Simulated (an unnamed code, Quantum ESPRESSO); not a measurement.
# AlP, zinc blende or diamond type, strained in the (001) plane: the peak of the slowest decay at Γ at a withheld member of a series

Method. Quantum ESPRESSO 7.5, PBE, GBRV ultrasoft. The cubic cell is relaxed first; each member is held at its strain in the plane while the axis along [001] relaxes. pwcond (ikind = 0) gives the complex bands along [001] at three points across. Fixed occupations. The series steps biaxial strain in the plane.

| biaxial strain in the plane | peak of the slowest decay at Γ (1/Å) |
| --- | --- |
| -4 % | 0.2110 |
| -2 % | 0.2020 |
| -1 % | 0.1970 |
| 2 % | 0.1780 |
| 3 % | 0.1720 |
| 4 % | 0.1650 |

To predict: What is the peak of the slowest decay at Γ at 1 %?

**Fit.** The rows at -1 % and 2 % give a slope of (0.1780 − (0.1970))/(2 − (−1)) = −0.006333, so a straight line gives 0.1843 1/Å. A parabola through these and the row at -2 % gives 0.1850 1/Å.

**Check.** 0.1850 1/Å. The line misses by −0.0007 and the parabola by 0.0000 1/Å. The parabola does better.

Caveats: Atoms keep their symmetric sites, so polar or tilted distortions are left out; semilocal gaps and decay constants are too small; no spin-orbit coupling; three points across. Members without a usable value, or on the other side of zero field or charge, are not listed.

Wall times in the study that this comes from, which may hold more runs than are used here (PBE, AlP, 4 atoms), all on 4 MPI ranks of Intel Xeon Platinum 8488C (Sapphire Rapids), shared host:

| program | run | k-mesh | cutoff | runs | wall time |
| --- | --- | --- | --- | --- | --- |
| Quantum ESPRESSO's pw.x | cell relaxation | 6×6×6 | 50 Ry | 7 | 24 to 38 s each |
| Quantum ESPRESSO's pw.x | SCF | 6×6×6 | 40 Ry | 9 | 5 to 5.5 s each |
| Quantum ESPRESSO's pwcond.x | complex bands | – | – | 8 | 85 s to 1.9 min each |

Each time is that of one step. Some steps read the files of earlier runs, which need not all be listed here.
